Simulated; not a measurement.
## AlP (model cell, started as CsCl type): a soft mode frozen in

Which phase does AlP (model cell, started as CsCl type) fall into along its unstable mode, and how much energy does it gain?

Calculated with an electronic-structure code; DFT PBE, scalar-relativistic, plane waves, PAW.

The structure was built from a prototype and need not be the compound's stable phase.

**1. Starting point**

It takes space group Pm-3m (No. 221, cubic). Conventional cell: a = 3.121 Å, b = 3.121 Å, c = 3.121 Å, α = 90.00°, β = 90.00°, γ = 90.00°. Nearest to Al lie 8 P at 2.70 Å. P has 8 Al at 2.70 Å nearest. Farther neighbours are not listed.

**2. The dispersion**

The cell comes from relaxations at this level that are not shown. Stability and thermal properties need the whole zone. Linear response on a 4×4×4 q mesh gives force constants as far as a supercell of that size would.

Contents of input.yaml:

```yaml
crystal:
  lattice:
    - [3.1209647278, 0.0, 0.0]
    - [0.0, 3.1209647278, 0.0]
    - [0.0, 0.0, 3.1209647278]
  atoms:
    - { symbol: Al, position: [0.0, 0.0, 0.0] }
    - { symbol: P, position: [0.5, 0.5, 0.5] }
kpoints:
  mp_grid: { grid: [12, 12, 12] }
hamiltonian:
  xc: pbe
scf:
  occupations: { method: methfessel_paxton, width: 0.15 }
output:
  eigenvalues: true
phonons:
  method: dfpt
  qmesh: [4, 4, 4]
  temperatures: { t_max: 1000, t_step: 50 }
  qpath:
    path:
      - [[0.0, 0.0, 0.0], [0.0, 0.5, 0.0], [0.5, 0.5, 0.0], [0.0, 0.0, 0.0], [0.5, 0.5, 0.5], [0.0, 0.5, 0.0]]
      - [[0.5, 0.5, 0.5], [0.5, 0.5, 0.0]]
    npoints: 10
```

On the command line:

```
> dft run input.yaml --threads 4 --pin off --max-ram 7168MiB --backend cpu --events-out ev --progress --plain --runs-dir out
```

Numbers of over 12 decimals in the logs are rounded to 6 here.

Log:

```text
Engine: dft, aarch64-unknown-linux-gnu
Pseudopotentials: kind: paw
Pseudopotential: Al, paw, valence charge 3, recommended cutoff 420 eV (normal), Al.paw
Pseudopotential: P, paw, valence charge 5, recommended cutoff 420 eV (normal), P.paw
Functional definition: PBE
  parameter kappa = 0.804
  parameter beta = 0.066725
  exchange = pbe_x(kappa = kappa, mu = beta*pi^2/3)
  correlation = pbe_c(beta = beta)
Crystal: 2 atoms, lattice volume = 30.400 Å³
Basis set: ecut = 420 eV, 619 PW (Γ), exchange–correlation on 48×48×48 points (8 copies of the dense FFT grid, shifted against one another)
Bands: 8, of which v1, the nominal top of the filled ones, is band 4 counted from 1 (3 counted from 0)
Symmetry: 48 space group operations
k-points: 84 of 1728
Non-local potential: Al, projectors of the file, l = 0: 2, l = 1: 2, l = 2: 1
Non-local potential: P, projectors of the file, l = 0: 2, l = 1: 2, l = 2: 2
PAW form: soft (Blöchl's): semilocal exchange-correlation on the pseudo side does not see the compensation charge
PAW one-centre angular grid: Al, 110 points (default); XC on 64 Gauss nodes
PAW one-centre angular grid: P, 110 points (default); XC on 64 Gauss nodes
Initial density: superposition of atomic densities (neutral atoms: chi_scale 0, normalization atom), corrected by the library's trained network
Initial wavefunctions: pseudopotential atomic-orbital guess
Functional: x = pbe(κ = 0.804, μ = 0.219515), c = pbe(β = 0.066725)
SCF iter   1: F=—  HF=-1292.949522 eV  |F-HF|=—  |Δ(HF+E_count)|=         —  Δρ=2.95e-3  dr2=4.98e-3  ethr=1.77e-3  ⟨swp⟩=5.2  Hψ=5371  notcnv=0
preconditioner: auto → none  [metal: Δε(μ)=0.016 eV  Ē_g=10.137 eV  σ=0.150 eV  W_gap=0.09  n_scr=6 (ndim 8)  ℏωp=19.0 eV  f_vac=0.000  D(μ)=1.26/eV (n_scr^D=6)  sad-step TF]
SCF iter   2: F=—  HF=-1292.948152 eV  |F-HF|=—  |Δ(HF+E_count)|=   1.37e-3  S|Δr|=    0.00e0  Δρ=1.48e-3  dr2=1.26e-3  ethr=6.23e-5  ⟨swp⟩=1.1  Hψ=1357  notcnv=0
SCF iter   3: F=—  HF=-1292.947802 eV  |F-HF|=—  |Δ(HF+E_count)|=   3.50e-4  S|Δr|=    0.00e0  Δρ=1.83e-4  dr2=1.03e-5  ethr=1.57e-5  ⟨swp⟩=2.2  Hψ=959  notcnv=0
SCF iter   4: F=—  HF=-1292.947796 eV  |F-HF|=—  |Δ(HF+E_count)|=   5.76e-6  S|Δr|=    0.00e0  Δρ=4.01e-5  dr2=8.98e-7  ethr=1.29e-7  ⟨swp⟩=2.0  Hψ=990  notcnv=0
SCF iter   5: F=—  HF=-1292.947797 eV  |F-HF|=—  |Δ(HF+E_count)|=   7.57e-7  S|Δr|=    0.00e0  Δρ=4.67e-6  dr2=9.67e-9  ethr=1.12e-8  ⟨swp⟩=2.2  Hψ=973  notcnv=0
SCF iter   6: F=—  HF=-1292.947797 eV  |F-HF|=—  |Δ(HF+E_count)|=   1.46e-9  S|Δr|=    0.00e0  Δρ=7.14e-7  dr2=2.54e-10  ethr=1.21e-10  ⟨swp⟩=2.1  Hψ=963  notcnv=0
SCF iter   7: F=-1292.947797 eV  HF=-1292.947797 eV  |F-HF|=1.36e-12  |Δ(HF+E_count)|=  6.03e-11  S|Δr|=    0.00e0  Δρ=5.15e-8  dr2=1.53e-12  ethr=1.00e-12  ⟨swp⟩=7.0  Hψ=3658  notcnv=0
SCF 1 converged in 7 iterations: F = -1292.947797 eV  dr2 = 1.53e-12
  greatest PAW one-centre occupation: 0.820 electrons in one spin orbital (limit 2), on the P atom at site 1 (counted from 0), in its partial waves of l = 0
Initial density: read from a saved state, or passed on in memory by an earlier SCF of this step, an earlier step, the calling program or the single point that the run made first
iter 1 solved again at ethr=1.13e-7 eV; its pass at ethr=3.10e-3 eV (dr2=9.03e-6 eV) is discarded
SCF iter   1: F=—  HF=-1292.947797 eV  |F-HF|=—  |Δ(HF+E_count)|=         —  Δρ=1.04e-7  dr2=3.01e-12  ethr=1.13e-7  ⟨swp⟩=3.2  Hψ=7400  notcnv=0
eigensolver tolerance schedule: the retry pair's looser diagonalisation over-reported the residual by 3001074.71 of it (diagonalisation noise at an unbounded share of the residual, at the tolerance the schedule requests for it); recorded, not acted on — ethr = c·dr2/N_el stays at c = 1.0e-1
preconditioner: auto → none  [metal: Δε(μ)=0.056 eV  Ē_g=10.153 eV  σ=0.150 eV  W_gap=0.31  n_scr=6 (ndim 8)  ℏωp=19.0 eV  f_vac=0.000  D(μ)=1.30/eV (n_scr^D=6)]
SCF iter   2: F=—  HF=-1292.947797 eV  |F-HF|=—  |Δ(HF+E_count)|=   7.19e-7  S|Δr|=    0.00e0  Δρ=7.89e-8  dr2=2.60e-12  ethr=1.00e-12  ⟨swp⟩=6.2  Hψ=3352  notcnv=0
SCF iter   3: F=-1292.947797 eV  HF=-1292.947797 eV  |F-HF|=4.55e-13  |Δ(HF+E_count)|=  9.09e-13  S|Δr|=    0.00e0  Δρ=5.16e-8  dr2=9.22e-13  ethr=1.00e-12  ⟨swp⟩=1.0  Hψ=1695  notcnv=0
SCF 2 converged in 3 iterations: F = -1292.947797 eV  dr2 = 9.22e-13
phonons: the bands overlap, so this run is a metal and interpolates without the dipole-dipole term. If the crystal is really an insulator or semiconductor, its LO-TO splitting is missing
NSCF: frozen V_eff on 84 k-points
NSCF: frozen V_eff on 196 k-points
DFPT response loops at q = (0, 0, 0) (fractional): preconditioner auto → Kerker (q_TF=auto, 2.184 Å⁻¹) (partly filled bands, converged f_vac=0.000); β = 1.00, the filter's whole step (`scf.mixing.beta` (0.50) is not read by the response loops under this deck's `scf.mixing.preconditioner`; to damp them name `kerker` or `kerker_dos`, under which they read `scf.mixing.beta`, and type it under 1.00, their step now; both keys bind the ground state too); Broyden in place of MSR1
NSCF: frozen V_eff on 1176 k-points
DFPT response loops at q = (0, 0, 0.25) (fractional): mixed as the last ones told, above
NSCF: frozen V_eff on 686 k-points
DFPT response loops at q = (0, 0, -0.5) (fractional): mixed as the last ones told, above
NSCF: frozen V_eff on 2016 k-points
DFPT response loops at q = (0, 0.25, 0.25) (fractional): mixed as the last ones told, above
NSCF: frozen V_eff on 1176 k-points
DFPT response loops at q = (0, 0.25, -0.5) (fractional): mixed as the last ones told, above
NSCF: frozen V_eff on 686 k-points
DFPT response loops at q = (0, -0.5, -0.5) (fractional): mixed as the last ones told, above
NSCF: frozen V_eff on 1872 k-points
DFPT response loops at q = (0.25, 0.25, 0.25) (fractional): mixed as the last ones told, above
NSCF: frozen V_eff on 2016 k-points
DFPT response loops at q = (0.25, 0.25, -0.5) (fractional): mixed as the last ones told, above
NSCF: frozen V_eff on 1176 k-points
DFPT response loops at q = (0.25, -0.5, -0.5) (fractional): mixed as the last ones told, above
NSCF: frozen V_eff on 392 k-points
DFPT response loops at q = (-0.5, -0.5, -0.5) (fractional): mixed as the last ones told, above
SCF converged after 7 iterations
Stability not checked: this state was not tested for a lower state beside it, because cold or Methfessel-Paxton smearing, or corrected tetrahedra, fill the levels in a way that the test cannot read (fill_not_monotonic; see scf.lower_state_search)
Free energy (F): -1292.947797 eV
Harris-Foulkes:  -1292.947797 eV  (|F-HF|=1.36e-12)
Internal energy: -1292.946774 eV  (E = F + TS)
E sigma→0 (E₀):  -1292.947541 eV
Entropy (-TS):   -0.001023 eV (-0.511 meV/atom)
Fermi energy:    9.535147 eV
--- Per-component energies (eV) ---
  E_band       = 31.835490
  E_kinetic    = 93.640889
  E_local      = -24.239133  (includes V_loc(G=0)·N_el)
  E_nonlocal   = 43.697573
  E_hartree    = 10.082048
  E_xc         = -101.692439
  E_vxc        = -90.472730  (∫ρ·V_xc dr)
  E_paw        = -1036.391165  (= ΣΔE_a)
  E_vpaw       = -10.955212  (= ΣTr[D̂ρ^β])
  E_aug_tail   = 0.000001  (compensation charges beyond the density's cutoff)
  E_ewald      = -278.044548
  E_smearing   = -0.001023  (= −TS)
  E_closure    = 0.000000  (closes the sum)
  Σ components = -1292.947797   (vs F -1292.947797, Δ=0.00e0)
--- Band table (eV; the first three rows and the last of 84) ---
  k-point 0: bands = ["-4.6369", "8.7163", "8.7163", "8.7163", "10.5087", "12.3981", "12.3981", "21.3335"]
  k-point 1: bands = ["-4.5425", "7.5373", "8.7925", "8.7925", "10.9712", "12.5020", "13.3498", "20.2089"]
  k-point 2: bands = ["-4.2624", "5.7350", "9.0161", "9.0161", "11.4025", "12.8135", "15.3613", "18.6921"]
  k-point 83: bands = ["1.7856", "5.7034", "5.7034", "5.7034", "8.5530", "8.5530", "8.5530", "10.6227"]
--- Phonons (Γ-DFPT): 2 representative perturbations + reference (Σ response iterations 6) ---
  ASR residual: 1.880e-5 → 0.000e0 eV/Å²; symmetrization residual: 6.843e-7 eV/Å²
  ASR residual per site (eV/Å²): 1.76e-6 1.88e-5
  Γ frequencies (cm⁻¹): 0.00 0.00 0.00 151.81 151.81 151.81
--- Phonons (arbitrary-q DFPT): 10 irreducible q on the 4×4×4 mesh ---
  q = [0.0000, 0.0000, 0.0000] (star 1, of the zone-centre solve; hermiticity 1.12e-6, symmetrization 2.56e-14): -0.00 0.00 0.00 151.81 151.81 151.81
  q = [0.0000, 0.0000, 0.2500] (star 6, 4 solved perturbations in 1848 linear systems a pass and spin channel, the states on 588 of 1728 k-point pairs; hermiticity 4.11e-7, symmetrization 4.44e-14): -48.50 -48.50 110.77 127.61 127.61 164.88
  q = [0.0000, 0.0000, -0.5000] (star 3, 4 solved perturbations in 1078 linear systems a pass and spin channel, the states on 343 of 1728 k-point pairs; hermiticity 3.79e-14, symmetrization 2.06e-14): -136.25 -136.25 124.20 124.20 176.35 206.81
  q = [0.0000, 0.2500, 0.2500] (star 12, 4 solved perturbations in 3108 linear systems a pass and spin channel, the states on 1008 of 1728 k-point pairs; hermiticity 2.02e-7, symmetrization 5.64e-15): -73.08 48.66 85.17 109.81 178.25 188.79
  q = [0.0000, 0.2500, -0.5000] (star 12, 6 solved perturbations on 588 of 1728 k-point pairs; hermiticity 2.69e-8, symmetrization 2.59e-15): -230.52 -104.91 91.90 117.59 186.25 201.15
  q = [0.0000, -0.5000, -0.5000] (star 3, 4 solved perturbations in 1078 linear systems a pass and spin channel, the states on 343 of 1728 k-point pairs; hermiticity 1.51e-8, symmetrization 1.15e-14): -267.64 65.56 120.06 120.06 220.69 220.69
  q = [0.2500, 0.2500, 0.2500] (star 8, 2 solved perturbations on 936 of 1728 k-point pairs; hermiticity 1.29e-7, symmetrization 1.23e-14): -220.78 -75.53 -75.53 154.61 154.61 165.44
  q = [0.2500, 0.2500, -0.5000] (star 12, 4 solved perturbations in 3108 linear systems a pass and spin channel, the states on 1008 of 1728 k-point pairs; hermiticity 7.50e-8, symmetrization 1.70e-14): -130.38 -52.55 108.95 170.43 184.94 215.21
  q = [0.2500, -0.5000, -0.5000] (star 6, 4 solved perturbations in 1848 linear systems a pass and spin channel, the states on 588 of 1728 k-point pairs; hermiticity 4.90e-8, symmetrization 2.44e-14): -158.83 96.23 96.23 148.97 189.46 189.46
  q = [-0.5000, -0.5000, -0.5000] (star 1, 2 solved perturbations on 196 of 1728 k-point pairs; hermiticity 6.02e-14, symmetrization 1.12e-14): 222.11 222.11 222.11 226.60 226.60 226.60
  sum rule: each row above includes the acoustic sum rule's correction from the zone centre's row sums; it moved no ω² by more than (0.41 cm⁻¹)²
  mesh force constants: q→R imaginary residual 2.68e-18; ASR residual 1.880e-5 → 0.000e0 eV/Å²; symmetrization residual 1.776e-15 eV/Å²
  interpolated dispersion: 62 rows × 6 modes
  density of states and harmonic sums: on the 20×20×20 q-mesh, interpolated from the force constants of a 4×4×4 supercell (no non-analytic term)
  largest difference from the sums on the solved wave vectors: F 6.78e-2 eV, S 9.27e-5 and C_V 2.49e-5 eV/K
  zero-point energy: 0.039477 eV/cell   skipped modes (ω ≤ 0): 401, of them read as no rigid motion or as one in doubt: 398 (1.492e0 modes/cell left out, lowest -267.64 cm⁻¹)   left out of the sums: 2.49e-1 of the cell's modes: C_V's classical limit lies that fraction below 3 k_B per atom; for a crystal, a wire or a layer, F and S can be off by more, and a phonons.interpolated_qmesh denser along its periods is the remedy for the sampling
```

It took 71 s on 4 threads of Arm Neoverse V2, shared host; peak memory 0.89 GiB.

In the SCF lines HF is the Harris–Foulkes energy and dr2 the Hartree energy of the density residual, in eV; the loop may stop once dr2 is under the threshold and the program's other checks hold. Hψ counts applications of the Hamiltonian.

This step gave:

```yaml
volume_per_atom: 15.20 Å³
gap_on_the_k_mesh: 0 eV
sum_rule_residual_before_enforcement: 1.88e-5 eV/Å²
lowest_frequency_on_the_path: -267.6 cm⁻¹
point_group: m-3m
highest_frequency_on_the_path_or_at_a_solved_wavevector: 226.6 cm⁻¹
highest_optical_mode_at_the_zone_centre_no_lo_to_term: 151.8 cm⁻¹
lowest_optical_zone_centre_mode: 151.8 cm⁻¹
lowest_mode_on_the_q_mesh_acoustic_modes_at_gamma_apart: -267.6 cm⁻¹
```

Frequencies (cm⁻¹) solved at each irreducible wavevector; negative means imaginary. Frequencies by wavevector, by row:

```
q in reciprocal lattice units  star  mode 1  mode 2  mode 3  mode 4  mode 5  mode 6
                        0 0 0     1       0       0       0   151.8   151.8   151.8
                     0 0 0.25     6   -48.5   -48.5   110.8   127.6   127.6   164.9
                     0 0 -0.5     3  -136.2  -136.2   124.2   124.2   176.3   206.8
                  0 0.25 0.25    12   -73.1    48.7    85.2   109.8   178.2   188.8
                  0 0.25 -0.5    12  -230.5  -104.9    91.9   117.6   186.2   201.2
                  0 -0.5 -0.5     3  -267.6    65.6   120.1   120.1   220.7   220.7
               0.25 0.25 0.25     8  -220.8   -75.5   -75.5   154.6   154.6   165.4
               0.25 0.25 -0.5    12  -130.4   -52.5     109   170.4   184.9   215.2
               0.25 -0.5 -0.5     6  -158.8    96.2    96.2     149   189.5   189.5
               -0.5 -0.5 -0.5     1   222.1   222.1   222.1   226.6   226.6   226.6
```

Interpolated from a 4×4×4 q mesh. Phonon branches along the path, in cm⁻¹:

```
    point  branch 1  branch 2  branch 3  branch 4  branch 5  branch 6
        Γ         0         0         0       152       152       152
  halfway       -48       -48       111       128       128       165
        X      -136      -136       124       124       176       207
  halfway      -230      -105        92       118       186       201
        M      -268        66       120       120       221       221
  halfway       -73        49        85       110       178       189
        Γ         0         0         0       152       152       152
  halfway      -221       -76       -76       155       155       165
        R       222       222       222       227       227       227
  halfway      -130       -53       109       170       185       215
        X      -136      -136       124       124       176       207
jump to R       222       222       222       227       227       227
  halfway      -159        96        96       149       190       190
        M      -268        66       120       120       221       221
```

The phonon branches as a text plot (rows in cm⁻¹):

```
    216 |       **   *****                   ***** ****  **    **
    196 |     **  ****    ****             ***   **  * **  ****
    175 |   ** *****         ***        ****     **** ****  *
    155 |***  *               * *********   *    *   *     * *
    134 |  ********           ***  *****          *   **** **
    113 |   *    *********   *              *     ***  **      **
     93 |          ** *  *****             *         **      ***
     72 |  *         *****    ***    **           **            *
     52 | *          *    *  *  *  **
     31 | **               **  * *     *
     10 |*                       * *
    -10 |                       ***
    -31 |                                **
    -51 |   *                                       *
    -72 |    *      *        *          *                   *
    -93 |     *                                    *
   -113 |                            **    *         *
   -134 |      *****                                * * **
   -154 |                  **                        * **    *
   -175 |                                             *
   -196 |         *                    * **
   -216 |          *      *             *
   -237 |           *                                         *
   -257 |            *****                                     **
         Γ      X      M          Γ            R        X|R     M
```

Symmetry leaves 10 wavevectors to solve. The lowest mode among them, the acoustic zeros apart, lies at q = (0, -0.5, -0.5) and is imaginary, 267.6i cm⁻¹, so the energy falls along it.

**3. The mode frozen in, largest atomic shift 0 Å**

The mode followed lies at q = (0, -0.5, -0.5) with frequency 267.6i cm⁻¹, the softest among the wavevectors solved. At small amplitude the distorted cell has space group no. 129 by a symmetry search on the positions. The undistorted cell that holds it gives the zero of energy on the same k mesh.

System of this step: AlP (model cell, started as CsCl type). Symmetry: Pm-3m, No. 221, cubic system. Conventional cell: a = 3.121 Å, b = 3.121 Å, c = 3.121 Å, α = 90.00°, β = 90.00°, γ = 90.00°. Al has 8 P at 2.70 Å nearest. P has 8 Al at 2.70 Å nearest. Farther neighbours are not listed.

Contents of input.yaml:

```yaml
crystal:
  lattice:
    - [-3.1209647278, 0.0, 0.0]
    - [0.0, -3.1209647278, -3.1209647278]
    - [0.0, -3.1209647278, 3.1209647278]
  atoms:
    - { symbol: Al, position: [0.0, 0.5, 0.5] }
    - { symbol: Al, position: [0.0, 0.0, 0.0] }
    - { symbol: P, position: [0.5, 0.0, 0.5] }
    - { symbol: P, position: [0.5, 0.5, 0.0] }
kpoints:
  mp_grid: { grid: [12, 8, 8] }
hamiltonian:
  xc: pbe
scf:
  occupations: { method: methfessel_paxton, width: 0.15 }
output:
  forces: true
  stress: true
  eigenvalues: true
```

Log:

```text
[...]
Crystal: 4 atoms, lattice volume = 60.799 Å³
Basis set: ecut = 420 eV, 1195 PW (Γ), exchange–correlation on 48×60×60 points (8 copies of the dense FFT grid, shifted against one another)
Bands: 12, of which v1, the nominal top of the filled ones, is band 8 counted from 1 (7 counted from 0)
Symmetry: 32 space group operations
[...]
k-points: 105 of 768
[...]
--- Band table (eV; the first three rows and the last of 105) ---
  k-point 0: bands = [... 4 lower, 5.7671, 8.7122, 8.7149, 8.7149, 10.5074, 11.8489, 12.3966, 12.3985]
  k-point 1: bands = [... 4 lower, 6.4825, 7.8874, 8.1344, 8.7981, 11.1978, 11.6818, 12.8108, 13.1690]
  k-point 2: bands = [... 4 lower, 6.6431, 7.0535, 8.0880, 9.0521, 11.2296, 11.9377, 14.0766, 14.7982]
  k-point 104: bands = [... 4 lower, 3.3965, 3.3965, 5.7632, 5.7632, 11.8543, 11.8543, 17.4744, 17.4744]
[key lines of the parts left out:]
SCF converged after 5 iterations
Free energy (F): -2585.921385 eV
Fermi energy:    9.525141 eV
P = ⅓ Tr σ = -0.1534 GPa (-1.534 kbar)
```

The job ended after 1.1 s (4 threads; peak memory 0.36 GiB).

Numbers from this step:

```yaml
pressure: -0.1534 GPa
energy_from_the_undistorted_cell: 0 meV/atom
```

The run ends at a pressure of -0.15 GPa.

**4. The mode frozen in, largest atomic shift 0.6 Å**

The atoms are moved along the unstable eigenvector, the largest shift by 0.6 Å, with the cell fixed.

input.yaml, the sections that differ from step 3:

```yaml
crystal:
  lattice:
    - [-3.1209647278, 0.0, 0.0]
    - [0.0, -3.1209647278, -3.1209647278]
    - [0.0, -3.1209647278, 3.1209647278]
  atoms:
    - { symbol: Al, position: [0.0, 0.5, 0.5] }
    - { symbol: Al, position: [0.0, 0.0, 0.0] }
    - { symbol: P, position: [0.3077517523, 0.0, 0.5] }
    - { symbol: P, position: [0.6922482477, 0.5, 0.0] }
# kpoints, hamiltonian, scf, output: as in step 3
```

Log:

```text
[...]
Crystal: 4 atoms, lattice volume = 60.799 Å³
Basis set: ecut = 420 eV, 1195 PW (Γ), exchange–correlation on 48×60×60 points (8 copies of the dense FFT grid, shifted against one another)
Bands: 12, of which v1, the nominal top of the filled ones, is band 8 counted from 1 (7 counted from 0)
Symmetry: 16 space group operations
[...]
k-points: 105 of 768
[...]
--- Band table (eV; the first three rows and the last of 105) ---
  k-point 0: bands = [... 4 lower, 5.6765, 8.0145, 8.0145, 9.1747, 10.7911, 10.9920, 12.2021, 13.0470]
  k-point 1: bands = [... 4 lower, 6.3466, 7.3656, 7.5532, 9.2555, 10.8198, 11.7607, 12.7952, 12.9968]
  k-point 2: bands = [... 4 lower, 6.2311, 6.6159, 7.8416, 9.4899, 10.8318, 12.9659, 13.0359, 14.0973]
  k-point 104: bands = [... 4 lower, 3.9695, 3.9695, 4.1415, 4.1415, 14.4402, 14.4402, 14.4660, 14.4660]
[key lines of the parts left out:]
SCF converged after 6 iterations
Free energy (F): -2586.776468 eV
Fermi energy:    9.629123 eV
P = ⅓ Tr σ = 8.2133 GPa (82.133 kbar)
```

Elapsed: 1.2 s, on 4 threads; peak memory 0.35 GiB.

Numbers from this step:

* pressure: 8.213 GPa
* energy from the undistorted cell: -213.9 meV/atom

The energy, extrapolated to zero smearing, is -213.89 meV/atom against the undistorted cell.

The run ends at a pressure of 8.21 GPa, with forces up to 0.40 eV/Å.

(Part 1 of 3 ends here.)

[Logs are printed without paths, hosts, clocks, repeated set-up lines and the standing remarks that a program may print on its own settings, such as how far it seeks lower states.]

[Hosts, paths, dates, database ids (printed as entryN), source tags and the programs' standing remarks are cut or masked in the printed files.]
